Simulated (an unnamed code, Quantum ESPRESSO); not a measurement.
# V(110), 5 layers against a metal electrode, part 3 of 7

Wanted: the capacitance of V(110), 5 layers by the effective screening medium.

Quantum ESPRESSO 7.5; plane-wave DFT, LDA, GBRV ultrasoft pseudopotentials; geometry by the unnamed code with PAW datasets.

So far. Step 3 (Self-consistent run: charge -0.0193 e): Inside the slab this potential holds the local part of the pseudopotentials, which can be repulsive at the nuclei; only its value in the vacuum has a meaning of its own. Step 3 (Self-consistent run: charge -0.0193 e): Gauss's law asks for a slope of 180.95 q/A = -0.542 eV/Å in the gap; the run gives -0.543.

## (4) Ground state: charge -0.0097 e

The charge is stepped; where the run before has converged, its density is the start.

Contents of q1.in:

```
&control
  prefix = 'q1'
  outdir = './out'
  pseudo_dir = './pseudo'
  calculation = 'scf'
  tprnfor = .true.
/
&system
  ibrav = 0
  nat = 5
  ntyp = 1
  ecutwfc = 40
  ecutrho = 200
  occupations = 'smearing'
  smearing = 'mv'
  degauss = 0.02
  assume_isolated = 'esm'
  esm_bc = 'bc3'
  tot_charge = -0.0097
/
&electrons
  conv_thr = 1e-08
  mixing_beta = 0.4
  electron_maxstep = 120
  mixing_mode = 'local-TF'
  startingpot = 'file'
/
ATOMIC_SPECIES
  V   50.9415  v_lda_v1.4.uspp.F.UPF
CELL_PARAMETERS angstrom
  2.13546247920000 -1.51000000000000 0.00000000000000
  2.13546247920000 1.51000000000000 0.00000000000000
  0.00000000000000 0.00000000000000 23.54184991670000
ATOMIC_POSITIONS crystal
  V   0.000000000000 0.000000000000 -0.113644579294
  V   0.500000000000 0.500000000000 -0.022935374694
  V   0.000000000000 0.000000000000 0.067773829806
  V   0.500000000000 0.500000000000 0.157086141616
  V   0.000000000000 -0.000000000000 0.241077215668
K_POINTS automatic
  12 12 1 0 0 0
```

Command:

```sh
cp -r out/q0.save out/q1.save
OMP_NUM_THREADS=1 mpirun -n 4 pw.x -nk 4 -in q1.in > q1.out
```

Output:

```text
[banner, memory and clock lines left out]
Program PWSCF v.7.5 starts
[...]
Message from routine setup:
[...]
number of electrons       =        65.01
     number of Kohn-Sham states=           39
     kinetic-energy cutoff     =      40.0000  Ry
     charge density cutoff     =     200.0000  Ry
[...]
number of k points=    43  Marzari-Vanderbilt smearing, width (Ry)=  0.0200
[...]
Dense  grid:    48823 G-vectors     FFT dimensions: (  24,  24, 216)
[...]
The initial density is read from file :
[...]
negative rho (up, down):  6.281E-03 0.000E+00
     Starting wfcs are   50 randomized atomic wfcs
[...]
negative rho (up, down):  6.410E-03 0.000E+00
[...]
estimated scf accuracy    <      10.74359652 Ry
[...]
negative rho (up, down):  6.157E-03 0.000E+00
[...]
estimated scf accuracy    <       6.72302641 Ry
[...]
negative rho (up, down):  6.163E-03 0.000E+00
[...]
estimated scf accuracy    <       0.26278666 Ry
[...]
negative rho (up, down):  6.170E-03 0.000E+00
[...]
estimated scf accuracy    <       0.05909009 Ry
[...]
negative rho (up, down):  6.161E-03 0.000E+00
[...]
estimated scf accuracy    <       0.01450472 Ry
[...]
negative rho (up, down):  6.148E-03 0.000E+00
[...]
estimated scf accuracy    <       0.05091898 Ry
[...]
negative rho (up, down):  6.158E-03 0.000E+00
[...]
estimated scf accuracy    <       0.04450697 Ry
[...]
negative rho (up, down):  6.160E-03 0.000E+00
[...]
estimated scf accuracy    <       0.00831645 Ry
[...]
negative rho (up, down):  6.155E-03 0.000E+00
[...]
estimated scf accuracy    <       0.00195355 Ry
[...]
negative rho (up, down):  6.155E-03 0.000E+00
[...]
estimated scf accuracy    <       0.00071783 Ry
[...]
negative rho (up, down):  6.156E-03 0.000E+00
[...]
estimated scf accuracy    <       0.00053262 Ry
[...]
negative rho (up, down):  6.155E-03 0.000E+00
[...]
estimated scf accuracy    <       0.00048716 Ry
[...]
negative rho (up, down):  6.160E-03 0.000E+00
[...]
estimated scf accuracy    <       0.00037640 Ry
[...]
negative rho (up, down):  6.167E-03 0.000E+00
[...]
estimated scf accuracy    <       0.00170619 Ry
[...]
negative rho (up, down):  6.209E-03 0.000E+00
[...]
estimated scf accuracy    <       0.00488180 Ry
[...]
negative rho (up, down):  6.276E-03 0.000E+00
[...]
estimated scf accuracy    <       0.00472075 Ry
[...]
negative rho (up, down):  6.270E-03 0.000E+00
[...]
estimated scf accuracy    <       0.00740691 Ry
[...]
negative rho (up, down):  6.234E-03 0.000E+00
[...]
estimated scf accuracy    <       0.00682277 Ry
[...]
negative rho (up, down):  6.146E-03 0.000E+00
[...]
estimated scf accuracy    <       0.00765339 Ry
[...]
negative rho (up, down):  6.151E-03 0.000E+00
[...]
estimated scf accuracy    <       0.00005390 Ry
[...]
negative rho (up, down):  6.195E-03 0.000E+00
[...]
estimated scf accuracy    <       0.00018324 Ry
[...]
negative rho (up, down):  6.236E-03 0.000E+00
[...]
estimated scf accuracy    <       0.00008862 Ry
[...]
negative rho (up, down):  6.226E-03 0.000E+00
[...]
estimated scf accuracy    <       0.00001075 Ry
[...]
negative rho (up, down):  6.217E-03 0.000E+00
[...]
estimated scf accuracy    <       0.00002861 Ry
[...]
negative rho (up, down):  6.259E-03 0.000E+00
[...]
estimated scf accuracy    <       0.00006136 Ry
[...]
negative rho (up, down):  6.262E-03 0.000E+00
[...]
estimated scf accuracy    <       0.00000753 Ry
[...]
negative rho (up, down):  6.277E-03 0.000E+00
[...]
estimated scf accuracy    <       0.00000153 Ry
[...]
negative rho (up, down):  6.284E-03 0.000E+00
[...]
estimated scf accuracy    <       0.00000023 Ry
[...]
negative rho (up, down):  6.282E-03 0.000E+00
[...]
estimated scf accuracy    <       0.00000057 Ry
[...]
negative rho (up, down):  6.290E-03 0.000E+00
[...]
estimated scf accuracy    <       0.00000005 Ry
[...]
negative rho (up, down):  6.292E-03 0.000E+00
[...]
estimated scf accuracy    <       0.00000002 Ry
[...]
negative rho (up, down):  6.290E-03 0.000E+00
[...]
estimated scf accuracy    <       0.00000007 Ry
[...]
negative rho (up, down):  6.289E-03 0.000E+00
[...]
estimated scf accuracy    <       0.00000001 Ry
[...]
negative rho (up, down):  6.289E-03 0.000E+00
[...]
estimated scf accuracy    <       0.00000001 Ry
[...]
negative rho (up, down):  6.290E-03 0.000E+00
[...]
the Fermi energy is    -3.8659 ev
!    total energy              =    -725.21601834 Ry
     estimated scf accuracy    <          8.4E-09 Ry
     smearing contrib. (-TS)   =       0.00250748 Ry
     internal energy E=F+TS    =    -725.21852582 Ry
[...]
one-electron contribution =  -74286.65344510 Ry
     hartree contribution      =   37125.23227424 Ry
     xc contribution           =     -96.78358814 Ry
     ewald contribution        =   36532.98623318 Ry
     convergence has been achieved in  35 iterations
     negative rho (up, down):  6.290E-03 0.000E+00
[...]
Total force =     0.051234     Total SCF correction =     0.001074
[...]
```

Hardware: 4 MPI ranks of Arm Neoverse V2, shared host.

Numbers from this step:

| Quantity | Value |
| --- | --- |
| Fermi energy | -3.866 eV |
| vacuum line at the lower end of the cell, over the Fermi level | 5.022 eV |
| slope of the potential above | -0.2728 eV/Å |
| vacuum line at the upper end of the cell, over the Fermi level | 3.865 eV |

The electrode's potential over the Fermi level goes from 2.796 to 3.865 eV, the far face's from 5.033 to 5.022 eV.

## (5) SCF with pw.x

q2.in, as its differences from the input of step 4:

```diff
@@ -1,3 +1,3 @@
 &control
-  prefix = 'q1'
+  prefix = 'q2'
   outdir = './out'
@@ -18,3 +18,3 @@
   esm_bc = 'bc3'
-  tot_charge = -0.0097
+  tot_charge = 0.0
 /
```

Command:

```sh
cp -r out/q1.save out/q2.save
OMP_NUM_THREADS=1 mpirun -n 4 pw.x -nk 4 -in q2.in > q2.out
```

Output:

```text
[banner, memory and clock lines left out]
Program PWSCF v.7.5 starts
[...]
Message from routine setup:
[...]
number of electrons       =        65.00
     number of Kohn-Sham states=           40
     kinetic-energy cutoff     =      40.0000  Ry
     charge density cutoff     =     200.0000  Ry
[...]
number of k points=    43  Marzari-Vanderbilt smearing, width (Ry)=  0.0200
[...]
Dense  grid:    48823 G-vectors     FFT dimensions: (  24,  24, 216)
[...]
The initial density is read from file :
[...]
negative rho (up, down):  6.289E-03 0.000E+00
     Starting wfcs are   50 randomized atomic wfcs
[...]
negative rho (up, down):  6.411E-03 0.000E+00
[...]
estimated scf accuracy    <      11.05134294 Ry
[...]
negative rho (up, down):  6.141E-03 0.000E+00
[...]
estimated scf accuracy    <       7.43490930 Ry
[...]
negative rho (up, down):  6.157E-03 0.000E+00
[...]
estimated scf accuracy    <       0.25521433 Ry
[...]
negative rho (up, down):  6.168E-03 0.000E+00
[...]
estimated scf accuracy    <       0.04159872 Ry
[...]
negative rho (up, down):  6.168E-03 0.000E+00
[...]
estimated scf accuracy    <       0.01881176 Ry
[...]
negative rho (up, down):  6.144E-03 0.000E+00
[...]
estimated scf accuracy    <       0.02686145 Ry
[...]
negative rho (up, down):  6.143E-03 0.000E+00
[...]
estimated scf accuracy    <       0.01991828 Ry
[...]
negative rho (up, down):  6.149E-03 0.000E+00
[...]
estimated scf accuracy    <       0.01683232 Ry
[...]
negative rho (up, down):  6.143E-03 0.000E+00
[...]
estimated scf accuracy    <       0.00162684 Ry
[...]
negative rho (up, down):  6.142E-03 0.000E+00
[...]
estimated scf accuracy    <       0.00798139 Ry
[...]
negative rho (up, down):  6.142E-03 0.000E+00
[...]
estimated scf accuracy    <       0.00938102 Ry
[...]
negative rho (up, down):  6.142E-03 0.000E+00
[...]
estimated scf accuracy    <       0.00037897 Ry
[...]
negative rho (up, down):  6.146E-03 0.000E+00
[...]
estimated scf accuracy    <       0.00052651 Ry
[...]
negative rho (up, down):  6.158E-03 0.000E+00
[...]
estimated scf accuracy    <       0.00067190 Ry
[...]
negative rho (up, down):  6.159E-03 0.000E+00
[...]
estimated scf accuracy    <       0.00170526 Ry
[...]
negative rho (up, down):  6.175E-03 0.000E+00
[...]
estimated scf accuracy    <       0.00026041 Ry
[...]
negative rho (up, down):  6.184E-03 0.000E+00
[...]
estimated scf accuracy    <       0.00061119 Ry
[...]
negative rho (up, down):  6.241E-03 0.000E+00
[...]
estimated scf accuracy    <       0.00042905 Ry
[...]
negative rho (up, down):  6.286E-03 0.000E+00
[...]
estimated scf accuracy    <       0.00001761 Ry
[...]
negative rho (up, down):  6.279E-03 0.000E+00
[...]
estimated scf accuracy    <       0.00003631 Ry
[...]
negative rho (up, down):  6.274E-03 0.000E+00
[...]
estimated scf accuracy    <       0.00003554 Ry
[...]
negative rho (up, down):  6.285E-03 0.000E+00
[...]
estimated scf accuracy    <       0.00002414 Ry
[...]
negative rho (up, down):  6.285E-03 0.000E+00
[...]
estimated scf accuracy    <       0.00000359 Ry
[...]
negative rho (up, down):  6.283E-03 0.000E+00
[...]
estimated scf accuracy    <       0.00000039 Ry
[...]
negative rho (up, down):  6.284E-03 0.000E+00
[...]
estimated scf accuracy    <       0.00000032 Ry
[...]
negative rho (up, down):  6.282E-03 0.000E+00
[...]
estimated scf accuracy    <       0.00000037 Ry
[...]
negative rho (up, down):  6.283E-03 0.000E+00
[...]
estimated scf accuracy    <       0.00000022 Ry
[...]
negative rho (up, down):  6.285E-03 0.000E+00
[...]
estimated scf accuracy    <       0.00000024 Ry
[...]
negative rho (up, down):  6.287E-03 0.000E+00
[...]
estimated scf accuracy    <       0.00000025 Ry
[...]
negative rho (up, down):  6.295E-03 0.000E+00
[...]
estimated scf accuracy    <       0.00000003 Ry
[...]
negative rho (up, down):  6.296E-03 0.000E+00
[...]
estimated scf accuracy    <       0.00000001 Ry
[...]
negative rho (up, down):  6.295E-03 0.000E+00
[...]
estimated scf accuracy    <       0.00000008 Ry
[...]
negative rho (up, down):  6.294E-03 0.000E+00
[...]
estimated scf accuracy    <       0.00000004 Ry
[...]
negative rho (up, down):  6.297E-03 0.000E+00
[...]
estimated scf accuracy    <       0.00000002 Ry
[...]
negative rho (up, down):  6.298E-03 0.000E+00
[...]
the Fermi energy is    -4.9658 ev
!    total energy              =    -725.21270896 Ry
     estimated scf accuracy    <          2.1E-10 Ry
     smearing contrib. (-TS)   =       0.00251000 Ry
     internal energy E=F+TS    =    -725.21521896 Ry
[...]
one-electron contribution =  -74281.42319987 Ry
     hartree contribution      =   37120.00248674 Ry
     xc contribution           =     -96.78073901 Ry
     ewald contribution        =   36532.98623318 Ry
     convergence has been achieved in  35 iterations
     negative rho (up, down):  6.298E-03 0.000E+00
[...]
Total force =     0.051439     Total SCF correction =     0.000101
[...]
```

Read from the output:

```
Fermi energy                                                   : -4.966 eV
vacuum line at the lower end of the cell, over the Fermi level : 5.032 eV
slope of the potential above                                   : 2.46e-4 eV/Å
vacuum line at the upper end of the cell, over the Fermi level : 4.966 eV
```

The run needed 35 iterations to bring the estimated error under 1e-08 Ry.

The electrode's potential over the Fermi level goes from 3.865 to 4.966 eV, the far face's from 5.022 to 5.032 eV.

## (6) Self-consistent run: charge 0.0097 e

q3.in, as its differences from the input of step 5:

```diff
@@ -1,3 +1,3 @@
 &control
-  prefix = 'q2'
+  prefix = 'q3'
   outdir = './out'
@@ -18,3 +18,3 @@
   esm_bc = 'bc3'
-  tot_charge = 0.0
+  tot_charge = 0.0097
 /
```

Command:

```sh
cp -r out/q2.save out/q3.save
OMP_NUM_THREADS=1 mpirun -n 4 pw.x -nk 4 -in q3.in > q3.out
```

Output:

```text
[banner, memory and clock lines left out]
Program PWSCF v.7.5 starts
[...]
Message from routine setup:
[...]
number of electrons       =        64.99
     number of Kohn-Sham states=           39
     kinetic-energy cutoff     =      40.0000  Ry
     charge density cutoff     =     200.0000  Ry
[...]
number of k points=    43  Marzari-Vanderbilt smearing, width (Ry)=  0.0200
[...]
Dense  grid:    48823 G-vectors     FFT dimensions: (  24,  24, 216)
[...]
The initial density is read from file :
[...]
negative rho (up, down):  6.297E-03 0.000E+00
     Starting wfcs are   50 randomized atomic wfcs
[...]
negative rho (up, down):  6.414E-03 0.000E+00
[...]
estimated scf accuracy    <      10.90527603 Ry
[...]
negative rho (up, down):  6.143E-03 0.000E+00
[...]
estimated scf accuracy    <       6.83362073 Ry
[...]
negative rho (up, down):  6.159E-03 0.000E+00
[...]
estimated scf accuracy    <       0.28941241 Ry
[...]
negative rho (up, down):  6.174E-03 0.000E+00
[...]
estimated scf accuracy    <       0.05241864 Ry
[...]
negative rho (up, down):  6.162E-03 0.000E+00
[...]
estimated scf accuracy    <       0.01219771 Ry
[...]
negative rho (up, down):  6.147E-03 0.000E+00
[...]
estimated scf accuracy    <       0.06328268 Ry
[...]
negative rho (up, down):  6.158E-03 0.000E+00
[...]
estimated scf accuracy    <       0.05161709 Ry
[...]
negative rho (up, down):  6.159E-03 0.000E+00
[...]
estimated scf accuracy    <       0.00810886 Ry
[...]
negative rho (up, down):  6.156E-03 0.000E+00
[...]
estimated scf accuracy    <       0.00214078 Ry
[...]
negative rho (up, down):  6.155E-03 0.000E+00
[...]
estimated scf accuracy    <       0.00200677 Ry
[...]
negative rho (up, down):  6.154E-03 0.000E+00
[...]
estimated scf accuracy    <       0.00241949 Ry
[...]
negative rho (up, down):  6.148E-03 0.000E+00
[...]
estimated scf accuracy    <       0.00416444 Ry
[...]
negative rho (up, down):  6.146E-03 0.000E+00
[...]
estimated scf accuracy    <       0.00073679 Ry
[...]
negative rho (up, down):  6.150E-03 0.000E+00
[...]
estimated scf accuracy    <       0.00060084 Ry
[...]
negative rho (up, down):  6.159E-03 0.000E+00
[...]
estimated scf accuracy    <       0.00031157 Ry
[...]
negative rho (up, down):  6.173E-03 0.000E+00
[...]
estimated scf accuracy    <       0.00023692 Ry
[...]
negative rho (up, down):  6.196E-03 0.000E+00
[...]
estimated scf accuracy    <       0.00019412 Ry
[...]
negative rho (up, down):  6.230E-03 0.000E+00
[...]
estimated scf accuracy    <       0.00005205 Ry
[...]
negative rho (up, down):  6.225E-03 0.000E+00
[...]
estimated scf accuracy    <       0.00000257 Ry
[...]
negative rho (up, down):  6.265E-03 0.000E+00
[...]
estimated scf accuracy    <       0.00000584 Ry
[...]
negative rho (up, down):  6.274E-03 0.000E+00
[...]
estimated scf accuracy    <       0.00000314 Ry
[...]
negative rho (up, down):  6.299E-03 0.000E+00
[...]
estimated scf accuracy    <       0.00000189 Ry
[...]
negative rho (up, down):  6.294E-03 0.000E+00
[...]
estimated scf accuracy    <       0.00000117 Ry
[...]
negative rho (up, down):  6.296E-03 0.000E+00
[...]
estimated scf accuracy    <       0.00000025 Ry
[...]
negative rho (up, down):  6.300E-03 0.000E+00
[...]
estimated scf accuracy    <       0.00000022 Ry
[...]
negative rho (up, down):  6.298E-03 0.000E+00
[...]
estimated scf accuracy    <       0.00000035 Ry
[...]
negative rho (up, down):  6.304E-03 0.000E+00
[...]
estimated scf accuracy    <       0.00000030 Ry
[...]
negative rho (up, down):  6.304E-03 0.000E+00
[...]
estimated scf accuracy    <       0.00000005 Ry
[...]
negative rho (up, down):  6.303E-03 0.000E+00
[...]
estimated scf accuracy    <       0.00000009 Ry
[...]
negative rho (up, down):  6.303E-03 0.000E+00
[...]
the Fermi energy is    -6.0827 ev
!    total energy              =    -725.20868386 Ry
     estimated scf accuracy    <          5.7E-09 Ry
     smearing contrib. (-TS)   =       0.00249037 Ry
     internal energy E=F+TS    =    -725.21117424 Ry
[...]
one-electron contribution =  -74276.08088135 Ry
     hartree contribution      =   37114.66127919 Ry
     xc contribution           =     -96.77780525 Ry
     ewald contribution        =   36532.98623318 Ry
     convergence has been achieved in  30 iterations
     negative rho (up, down):  6.303E-03 0.000E+00
[...]
Total force =     0.051661     Total SCF correction =     0.000683
[...]
```

This step gave:

```
Fermi energy                                                   : -6.083 eV
vacuum line at the lower end of the cell, over the Fermi level : 5.029 eV
slope of the potential above                                   : 0.2734 eV/Å
vacuum line at the upper end of the cell, over the Fermi level : 6.084 eV
```

The electrode's potential over the Fermi level goes from 4.966 to 6.084 eV, the far face's from 5.032 to 5.029 eV.

(Continued in part 4 of 7.)

[Logs are printed without paths, hosts, clocks, repeated set-up lines and the standing remarks that a program may print on its own settings, such as how far it seeks lower states.]

[Hosts, paths, dates, database ids (printed as entryN), source tags and the programs' standing remarks are cut or masked in the printed files.]

[Maps of the electrostatic potential energy from the unnamed code leave out the sawtooth potential of an applied field or a dipole correction, so their vacuum need not be flat; planar profiles and work functions include it.]
